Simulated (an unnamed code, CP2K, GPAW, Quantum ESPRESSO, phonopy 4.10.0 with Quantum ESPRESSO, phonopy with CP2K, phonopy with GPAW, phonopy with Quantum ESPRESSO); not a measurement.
**BaGeTe3 (Pm-3m): frozen phonons in the unit cell**

Is this structure of BaGeTe3 (Pm-3m) stable at the zone centre, and do the programs agree?

Program: Quantum ESPRESSO 7.5. Level of theory: DFT LDA, scalar-relativistic, plane waves, PseudoDojo norm-conserving pseudopotentials (first level). Results are calculated unless marked as measured.

The structure was built from a prototype and need not be the compound's stable phase.

## Step 1: The structure

It takes space group Pm-3m (No. 221, cubic). Conventional cell: a = 5.316 Å, b = 5.316 Å, c = 5.316 Å, α = 90.00°, β = 90.00°, γ = 90.00°. Ba has 12 Te at 3.76 Å nearest. Nearest to Ge lie 6 Te at 2.66 Å. Nearest to Te lie 2 Ge at 2.66 Å and 4 Ba at 3.76 Å. Farther neighbours and most contacts between anions are not listed.

## Step 2: A probe with smearing

A cheap run with smearing and empty bands tells whether the crystal has a gap, which sets the smearing width and the k meshes later on.

This step: DFT LDA, scalar-relativistic, plane waves, PAW; PAW set soft_1 (unnamed code).

Input file input.yaml:

```yaml
crystal:
  lattice:
    - [5.3156, 0.0, 0.0]
    - [0.0, 5.3156, 0.0]
    - [0.0, 0.0, 5.3156]
  atoms:
    - { symbol: Ba, position: [0.0, 0.0, 0.0] }
    - { symbol: Ge, position: [0.5, 0.5, 0.5] }
    - { symbol: Te, position: [0.5, 0.5, 0.0] }
    - { symbol: Te, position: [0.5, 0.0, 0.5] }
    - { symbol: Te, position: [0.0, 0.5, 0.5] }
kpoints:
  mp_grid: { grid: [4, 4, 4] }
hamiltonian:
  xc: lda
  pseudopotentials: { kind: paw, paw: { folder: soft_1 }, xc_functional: pbe }
scf:
  occupations: { method: gaussian, width: 0.1 }
output:
  forces: true
  stress: true
  eigenvalues: true
```

Command:

```sh
dft run input.yaml --threads 4 --pin off --max-ram 9216MiB --backend cpu --events-out ev --progress --plain --runs-dir out
```

Numbers of over 12 decimals in the logs are rounded to 6 here.

What it wrote:

```text
Engine: dft, aarch64-unknown-linux-gnu
Pseudopotentials: kind: paw
Pseudopotential: Ba, paw, valence charge 10, recommended cutoff 420 eV (normal), soft_1/Ba.paw
Pseudopotential: Ge, paw, valence charge 14, recommended cutoff 420 eV (normal), soft_1/Ge.paw
Pseudopotential: Te, paw, valence charge 16, recommended cutoff 420 eV (normal), soft_1/Te.paw
Functional definition: SPW92
  exchange = slater_x
  correlation = pw_c
Crystal: 5 atoms, lattice volume = 150.195 Å³
Basis set: ecut = 420 eV, 2945 PW (Γ)
Bands: 44, of which v1, the nominal top of the filled ones, is band 36 counted from 1 (35 counted from 0)
Symmetry: 48 space group operations
Space group: Pm-3m (ITA 221), of the structure as read, at distance tolerance 5.3e-5 Å
k-points: 10 of 64
Non-local potential: Ba, projectors of the file, l = 0: 3, l = 1: 2, l = 2: 2, l = 3: 2
Non-local potential: Ge, projectors of the file, l = 0: 2, l = 1: 2, l = 2: 3, l = 3: 1
[...]
--- Forces (eV/Å), atoms counted from 1 ---
  atom   1  Ba     0.00000000    -0.00000000    -0.00000000
  atom   2  Ge     0.00000000     0.00000000    -0.00000000
  atom   3  Te     0.00000000    -0.00000000    -0.00000000
  atom   4  Te     0.00000000    -0.00000000    -0.00000000
  atom   5  Te     0.00000000    -0.00000000     0.00000000
  max |Σ_I F_I| component: 6.28e-29 eV/Å
--- Stress (GPa, compression-positive) ---
        2.763177       0.000000       0.000000
        0.000000       2.763177       0.000000
        0.000000       0.000000       2.763177
  P = ⅓ Tr σ = 2.7632 GPa (27.632 kbar)
--- Band table (eV; the first three rows and the last of 10) ---
  k-point 0: bands = [... 32 lower, 8.5667, 8.5667, 9.1422, 9.1422, 9.1422, 11.5023, 11.5023, 11.8884, ... 3 higher]
  k-point 1: bands = [... 32 lower, 8.1085, 8.1085, 8.5921, 8.7949, 8.7949, 12.0496, 12.1093, 12.7603, ... 3 higher]
  k-point 2: bands = [... 32 lower, 7.7367, 7.7367, 8.5172, 8.5172, 10.0593, 10.7618, 12.4639, 13.6827, ... 3 higher]
  k-point 9: bands = [... 32 lower, 9.0306, 10.3170, 10.3170, 10.3170, 10.7561, 10.7561, 10.7561, 11.9029, ... 3 higher]
[key lines of the parts left out:]
SCF converged after 9 iterations
Free energy (F): -30479.979322 eV
Fermi energy:    9.412596 eV
```

Elapsed: 2.7 s, on 4 threads of Arm Neoverse V1, shared host; peak memory 0.52 GiB.

Worked out from the results:

```
pressure          : 2.763 GPa
volume per atom   : 30.04 Å³
gap on the k-mesh : 0 eV
```

No gap opens on this mesh, so smearing is kept; the start stands at 2.8 GPa.

## Step 3: The level's own cell, Quantum ESPRESSO LDA

A level has its own equilibrium cell, which is sought here; levels that aren't relaxed below take the first one's cell. Plane waves with PseudoDojo NC potentials: the basis doesn't move with the atoms and converges with the cutoff.

This step: DFT LDA, scalar-relativistic, plane waves, PseudoDojo norm-conserving pseudopotentials (Quantum ESPRESSO 7.5).

Input file relax.py:

```python
import os
import numpy as np
from ase.io import read, write
from ase.calculators.espresso import Espresso, EspressoProfile
from ase.constraints import FixSymmetry
from ase.optimize import BFGS
from ase.filters import FrechetCellFilter

def calculator(label):
    return Espresso(profile=EspressoProfile(command='mpirun -n 4 pw.x -nk 4', pseudo_dir=os.path.abspath('pseudo')), directory=label,
                    pseudopotentials={'Ba': 'Ba.upf', 'Ge': 'Ge.upf', 'Te': 'Te.upf'}, kpts=(8, 8, 8),
                    input_data=dict(ecutwfc=86.0, ecutrho=344.0, occupations='smearing', smearing='fd', degauss=0.00735, conv_thr=1e-10,
                                    mixing_beta=0.7, electron_maxstep=200, tprnfor=True, tstress=True, disk_io='none'))

atoms = read('POSCAR')
atoms.set_constraint(FixSymmetry(atoms, symprec=1e-3))
atoms.calc = calculator('relax')
opt = BFGS(FrechetCellFilter(atoms), trajectory='relax.traj')
if not opt.run(fmax=0.002, steps=80):
    raise RuntimeError('relaxation not converged')
print('cell', atoms.cell.cellpar().round(4), 'volume per atom', round(atoms.get_volume() / len(atoms), 4))
```

Input file POSCAR:

```
Ba Ge Te
 1.0000000000000000
     5.3155999999999999    0.0000000000000000    0.0000000000000000
     0.0000000000000000    5.3155999999999999    0.0000000000000000
     0.0000000000000000    0.0000000000000000    5.3155999999999999
 Ba  Ge  Te 
   1   1   3
Direct
  0.0000000000000000  0.0000000000000000  0.0000000000000000
  0.5000000000000000  0.5000000000000000  0.5000000000000000
  0.5000000000000000  0.5000000000000000  0.0000000000000000
  0.5000000000000000  0.0000000000000000  0.5000000000000000
  0.0000000000000000  0.5000000000000000  0.5000000000000000
```

Command:

```sh
python relax.py
```

What it wrote:

```text
[clock times left out]
Step          Energy          fmax
BFGS:    0   -11739.023030        0.589122
BFGS:    1   -11739.037282        0.535916
BFGS:    2   -11739.109237        0.036925
BFGS:    3   -11739.109648        0.002606
BFGS:    4   -11739.109652        0.000000
cell [ 5.4229  5.4229  5.4229 90.     90.     90.    ] volume per atom 31.8954
```

Step by step:

```
step  energy less that of the first step (eV)  volume (Å³)
   1                                   0.0000       150.20
   2                                  -0.0143       150.96
   3                                  -0.0862       158.83
   4                                  -0.0866       159.43
   5                                  -0.0866       159.48
```

```
conventional cell, symmetrised  before  after  change
                         a (Å)   5.316  5.423  +2.0 %
                         b (Å)   5.316  5.423  +2.0 %
                         c (Å)   5.316  5.423  +2.0 %
              volume (Å³/atom)   30.04  31.90  +6.2 %
```

Final coordinates:

```
CELL_PARAMETERS angstrom
5.42291 0.00000 0.00000
0.00000 5.42291 0.00000
0.00000 0.00000 5.42291
ATOMIC_POSITIONS crystal
Ba 0.00000 0.00000 0.00000
Ge 0.50000 0.50000 0.50000
Te 0.50000 0.50000 0.00000
Te 0.50000 0.00000 0.50000
Te 0.00000 0.50000 0.50000
```

Numbers from this step:

* volume per atom: 31.90 Å³

The cutoff is raised for this step, since the stress converges more slowly than the forces and a low one would shrink the cell.

## Step 4: Displaced cells, Quantum ESPRESSO LDA (own cell)

At the zone centre all cells move alike, so single atoms of the unit cell are moved, by 0.03 Å along the few directions that symmetry leaves unlike.

Input file forces.py:

```python
import os
import numpy as np
from ase.io import read, write
from ase.calculators.espresso import Espresso, EspressoProfile
from glob import glob

def calculator(label):
    return Espresso(profile=EspressoProfile(command='mpirun -n 4 pw.x -nk 4', pseudo_dir=os.path.abspath('pseudo')), directory=label,
                    pseudopotentials={'Ba': 'Ba.upf', 'Ge': 'Ge.upf', 'Te': 'Te.upf'}, kpts=(8, 8, 8),
                    input_data=dict(ecutwfc=70.0, ecutrho=280.0, occupations='smearing', smearing='fd', degauss=0.00735, conv_thr=1e-10,
                                    mixing_beta=0.7, electron_maxstep=200, tprnfor=True, tstress=False, disk_io='none'))

forces = []
for name in sorted(glob('POSCAR-*')):
    atoms = read(name, format='vasp')
    atoms.calc = calculator(name.replace('POSCAR', 'disp'))
    forces.append(atoms.get_forces())
    print(name, 'energy', round(atoms.get_potential_energy(), 6), 'eV  largest force', round(float(abs(forces[-1]).max()), 5), 'eV/A', flush=True)
np.save('forces.npy', np.array(forces))
```

Input file POSCAR:

```
Ba Ge Te
 1.0000000000000000
     5.4229110999999994    0.0000000000000000    0.0000000000000000
     0.0000000000000000    5.4229110999999994    0.0000000000000000
     0.0000000000000000    0.0000000000000000    5.4229110999999994
 Ba  Ge  Te 
   1   1   3
Direct
  0.0000000000000000  0.0000000000000000  0.0000000000000000
  0.5000000000000000  0.5000000000000000  0.5000000000000000
  0.5000000000000000  0.5000000000000000  0.0000000000000000
  0.5000000000000000  0.0000000000000000  0.5000000000000000
  0.0000000000000000  0.5000000000000000  0.5000000000000000
```

Input file displace.py:

```python
import phonopy
from phonopy.interface.calculator import read_crystal_structure, write_supercells_with_displacements

cell, info = read_crystal_structure('POSCAR', interface_mode='vasp')
ph = phonopy.Phonopy(cell, supercell_matrix=[1, 1, 1], primitive_matrix='P')
ph.generate_displacements(distance=0.03)
write_supercells_with_displacements('vasp', ph.supercell, ph.supercells_with_displacements)
ph.save('phonopy_disp.yaml')
print(len(ph.supercells_with_displacements), 'displaced supercells of', len(ph.supercell), 'atoms')
```

Command:

```sh
python displace.py
python forces.py
```

What it wrote:

```text
POSCAR-001 energy -11739.089575 eV  largest force 0.02196 eV/A
POSCAR-002 energy -11739.088973 eV  largest force 0.11769 eV/A
POSCAR-003 energy -11739.088462 eV  largest force 0.12933 eV/A
```

The largest force components lie between 0.022 and 0.13 eV/Å.

## Step 5: From forces to phonons, Quantum ESPRESSO LDA (own cell)

Forces over shifts give the constants, symmetry fills in the rest, and the drift of the forces is removed so that the acoustic modes vanish at Γ.

Input file phonons.py:

```python
import numpy as np
import phonopy

ph = phonopy.load('phonopy_disp.yaml', produce_fc=False, is_nac=False)
f = np.load('forces.npy')
ph.forces = f - f.mean(axis=1, keepdims=True)
ph.produce_force_constants()
ph.symmetrize_force_constants()
ph.run_qpoints([[0, 0, 0]])
print('THz', np.round(ph.qpoints.frequencies[0], 3))
ph.set_irreps([0, 0, 0], degeneracy_tolerance=0.05)
ph.show_irreps()
```

Command:

```sh
python phonons.py
```

What it wrote:

```text
THz [-1.295 -1.295 -1.295 -0.    -0.     0.     0.799  0.799  0.799  1.301
  1.301  1.301  4.533  4.533  4.533]

-------------------------------
  Irreducible representations
-------------------------------
q-point: [0. 0. 0.]
Point group: m-3m
Point group at q-point: m-3m

Original rotation matrices:

     1         2         3         4         5         6
 --------  --------  --------  --------  --------  --------
  1  0  0  -1  0  0   0 -1  0   0  1  0  -1  0  0   1  0  0
  0  1  0   0 -1  0   1  0  0  -1  0  0   0 -1  0   0  1  0
  0  0  1   0  0 -1   0  0  1   0  0 -1   0  0  1   0  0 -1

     7         8         9        10        11        12
 --------  --------  --------  --------  --------  --------
  0  1  0   0 -1  0   1  0  0  -1  0  0   0 -1  0   0  1  0
 -1  0  0   1  0  0   0 -1  0   0  1  0  -1  0  0   1  0  0
  0  0  1   0  0 -1   0  0 -1   0  0  1   0  0 -1   0  0  1

    13        14        15        16        17        18
 --------  --------  --------  --------  --------  --------
 -1  0  0   1  0  0   0  1  0   0 -1  0   0  0  1   0  0 -1
  0  1  0   0 -1  0   1  0  0  -1  0  0   1  0  0  -1  0  0
  0  0 -1   0  0  1   0  0 -1   0  0  1   0  1  0   0 -1  0

    19        20        21        22        23        24
 --------  --------  --------  --------  --------  --------
  0  0  1   0  0 -1   0  0  1   0  0 -1   0  0  1   0  0 -1
  0 -1  0   0  1  0  -1  0  0   1  0  0   0  1  0   0 -1  0
  1  0  0  -1  0  0   0 -1  0   0  1  0  -1  0  0   1  0  0

    25        26        27        28        29        30
 --------  --------  --------  --------  --------  --------
  0  0 -1   0  0  1   0  0 -1   0  0  1   0  0 -1   0  0  1
  1  0  0  -1  0  0   0 -1  0   0  1  0  -1  0  0   1  0  0
  0 -1  0   0  1  0  -1  0  0   1  0  0   0  1  0   0 -1  0

    31        32        33        34        35        36
 --------  --------  --------  --------  --------  --------
  0  0 -1   0  0  1   0  1  0   0 -1  0   1  0  0  -1  0  0
[...]
37        38        39        40        41        42
 --------  --------  --------  --------  --------  --------
[...]
43        44        45        46        47        48
 --------  --------  --------  --------  --------  --------
[...]
Transformation matrix:

 1.000  0.000  0.000
 0.000  1.000  0.000
 0.000  0.000  1.000

Rotation matrices after transformation matrix:

     E         i        C4        S4       C4^2       sgh
 --------  --------  --------  --------  --------  --------
[...]
C4        S4       C4^2       sgh       C2        sgd
 --------  --------  --------  --------  --------  --------
[...]
C4^2       sgh       C2        sgd       C3        S6
 --------  --------  --------  --------  --------  --------
[...]
C2        sgd       C3        S6        C4        S4
 --------  --------  --------  --------  --------  --------
[...]
C3        S6        C2        sgd       C3        S6
 --------  --------  --------  --------  --------  --------
[...]
C4        S4        C3        S6        C4        S4
 --------  --------  --------  --------  --------  --------
[...]
0  1  0   0 -1  0   0  0  1   0  0 -1   0  0  1   0  0 -1
  1  0  0  -1  0  0   1  0  0  -1  0  0   0 -1  0   0  1  0

    C3        S6        C2        sgd       C3        S6
 --------  --------  --------  --------  --------  --------
  0 -1  0   0  1  0  -1  0  0   1  0  0   0 -1  0   0  1  0
  0  0  1   0  0 -1   0  0  1   0  0 -1   0  0 -1   0  0  1
 -1  0  0   1  0  0   0  1  0   0 -1  0   1  0  0  -1  0  0

    C2        sgd       C3        S6        C4        S4
 --------  --------  --------  --------  --------  --------
 -1  0  0   1  0  0   0  1  0   0 -1  0   1  0  0  -1  0  0
  0  0 -1   0  0  1   0  0 -1   0  0  1   0  0 -1   0  0  1
  0 -1  0   0  1  0  -1  0  0   1  0  0   0  1  0   0 -1  0

Character table:

  1 (  -1.295): T1u
    ( 3,   0.0) ( 3, 180.0) ( 1,   0.0) ( 1, 180.0) ( 1, 180.0) ( 1,   0.0)
    ( 1,   0.0) ( 1, 180.0) ( 1, 180.0) ( 1,   0.0) ( 1, 180.0) ( 1,   0.0)
    ( 1, 180.0) ( 1,   0.0) ( 1, 180.0) ( 1,   0.0) ( 0,   0.0) ( 0,   0.0)
    ( 1, 180.0) ( 1,   0.0) ( 0,   0.0) ( 0,   0.0) ( 1,   0.0) ( 1, 180.0)
    ( 0,   0.0) ( 0,   0.0) ( 1, 180.0) ( 1,   0.0) ( 0,   0.0) ( 0,   0.0)
    ( 1,   0.0) ( 1, 180.0) ( 0,   0.0) ( 0,   0.0) ( 1,   0.0) ( 1, 180.0)
    ( 0,   0.0) ( 0,   0.0) ( 1, 180.0) ( 1,   0.0) ( 0,   0.0) ( 0,   0.0)
    ( 1, 180.0) ( 1,   0.0) ( 0,   0.0) ( 0,   0.0) ( 1,   0.0) ( 1, 180.0)

  4 (  -0.000): T1u
    ( 3,   0.0) ( 3, 180.0) ( 1,   0.0) ( 1, 180.0) ( 1, 180.0) ( 1,   0.0)
    ( 1,   0.0) ( 1, 180.0) ( 1, 180.0) ( 1,   0.0) ( 1, 180.0) ( 1,   0.0)
    ( 1, 180.0) ( 1,   0.0) ( 1, 180.0) ( 1,   0.0) ( 0,   0.0) ( 0,   0.0)
    ( 1, 180.0) ( 1,   0.0) ( 0,   0.0) ( 0,   0.0) ( 1,   0.0) ( 1, 180.0)
    ( 0,   0.0) ( 0,   0.0) ( 1, 180.0) ( 1,   0.0) ( 0,   0.0) ( 0,   0.0)
    ( 1,   0.0) ( 1, 180.0) ( 0,   0.0) ( 0,   0.0) ( 1,   0.0) ( 1, 180.0)
    ( 0,   0.0) ( 0,   0.0) ( 1, 180.0) ( 1,   0.0) ( 0,   0.0) ( 0,   0.0)
    ( 1, 180.0) ( 1,   0.0) ( 0,   0.0) ( 0,   0.0) ( 1,   0.0) ( 1, 180.0)

  7 (   0.799): T2u
[...]
10 (   1.301): T1u
[...]
13 (   4.533): T1u
    ( 3,   0.0) ( 3, 180.0) ( 1,   0.0) ( 1, 180.0) ( 1, 180.0) ( 1,   0.0)
    ( 1,   0.0) ( 1, 180.0) ( 1, 180.0) ( 1,   0.0) ( 1, 180.0) ( 1,   0.0)
    ( 1, 180.0) ( 1,   0.0) ( 1, 180.0) ( 1,   0.0) ( 0,   0.0) ( 0,   0.0)
    ( 1, 180.0) ( 1,   0.0) ( 0,   0.0) ( 0,   0.0) ( 1,   0.0) ( 1, 180.0)
    ( 0,   0.0) ( 0,   0.0) ( 1, 180.0) ( 1,   0.0) ( 0,   0.0) ( 0,   0.0)
    ( 1,   0.0) ( 1, 180.0) ( 0,   0.0) ( 0,   0.0) ( 1,   0.0) ( 1, 180.0)
    ( 0,   0.0) ( 0,   0.0) ( 1, 180.0) ( 1,   0.0) ( 0,   0.0) ( 0,   0.0)
    ( 1, 180.0) ( 1,   0.0) ( 0,   0.0) ( 0,   0.0) ( 1,   0.0) ( 1, 180.0)
```

Numbers from this step:

```yaml
highest_optical_zone_centre_mode_no_lo_to_term: 151.2 cm⁻¹
lowest_optical_zone_centre_mode: -43.2 cm⁻¹
```

No LO-TO term; unit eigenvectors of the mass-weighted matrix. The modes at Γ (shares of kinetic energy by element, %) (negative means imaginary):

```
mode  frequency (cm⁻¹)  symmetry  Ba %  Ge %  Te %
   1             -43.2       T1u     0    47    53
   2             -43.2       T1u     0    47    53
   3             -43.2       T1u     0    47    53
   4               0.0       T1u    23    12    65
   5               0.0       T1u    23    12    65
   6               0.0       T1u    23    12    65
   7              26.6       T2u     0     0   100
   8              26.6       T2u     0     0   100
   9              26.6       T2u     0     0   100
  10              43.4       T1u    77     3    20
  11              43.4       T1u    77     3    20
  12              43.4       T1u    77     3    20
  13             151.2       T1u     0    38    62
  14             151.2       T1u     0    38    62
  15             151.2       T1u     0    38    62
```

Displacements in mode 3 (-43.2 cm⁻¹), the largest set to 1:
```
Ba1  0.00 -0.01 -0.02
Ge2  0.02  0.24  1.00
Te3 -0.01 -0.11  0.42
Te4 -0.01  0.10 -0.48
Te5  0.01 -0.11 -0.48
```

Displacements in mode 14 (151.2 cm⁻¹), the largest set to 1:
```
Ba1  0.00  0.02  0.00
Ge2  0.00 -1.00  0.02
Te3  0.00 -0.19 -0.02
Te4  0.00  0.93  0.00
Te5  0.00 -0.19  0.00
```

The lowest optical mode at Γ is imaginary, 43i cm⁻¹.

## Step 6: Forces on displaced atoms, GPAW LDA

Plane waves don't move with the atoms and converge with the cutoff; the PAW setups add fixed atomic parts.

This step: DFT LDA, scalar-relativistic, plane waves, GPAW PAW setups (GPAW 26.7.0).

Input file forces.py:

```python
import os
import numpy as np
from ase.io import read, write
from gpaw import GPAW, PW, FermiDirac
from glob import glob
from ase.parallel import parprint, world

def calculator(label):
    return GPAW(mode=PW(600), xc='LDA', kpts={'size': (8, 8, 8), 'gamma': True}, occupations=FermiDirac(0.1),
                convergence={'forces': 1e-4, 'density': 1e-7}, maxiter=200, txt=label + '.txt')

forces = []
for name in sorted(glob('POSCAR-*')):
    atoms = read(name, format='vasp')
    atoms.calc = calculator(name.replace('POSCAR', 'disp'))
    forces.append(atoms.get_forces())
    parprint(name, 'energy', round(atoms.get_potential_energy(), 6), 'eV  largest force', round(float(abs(forces[-1]).max()), 5), 'eV/A', flush=True)
if world.rank == 0:
    np.save('forces.npy', np.array(forces))
```

POSCAR is that of step 4.

displace.py is that of step 4.

Command:

```sh
python displace.py
mpirun -n 4 gpaw python forces.py
```

What it wrote:

```text
POSCAR-001 energy -21.853218 eV  largest force 0.02221 eV/A
POSCAR-002 energy -21.852697 eV  largest force 0.1131 eV/A
POSCAR-003 energy -21.852166 eV  largest force 0.12515 eV/A
```

Worked out from the results:

```yaml
net_force_left_over_by_displaced_cell: 0, 0, 0 eV/Å
```

The largest force components lie between 0.022 and 0.13 eV/Å.

[end of part 1 of 3]

[Host names and launcher messages were left out of these logs when they were recorded.]

[Logs are printed without paths, hosts, clocks, repeated set-up lines and the standing remarks that a program may print on its own settings, such as how far it seeks lower states.]

[Hosts, paths, dates, database ids (printed as entryN), source tags and the programs' standing remarks are cut or masked in the printed files.]
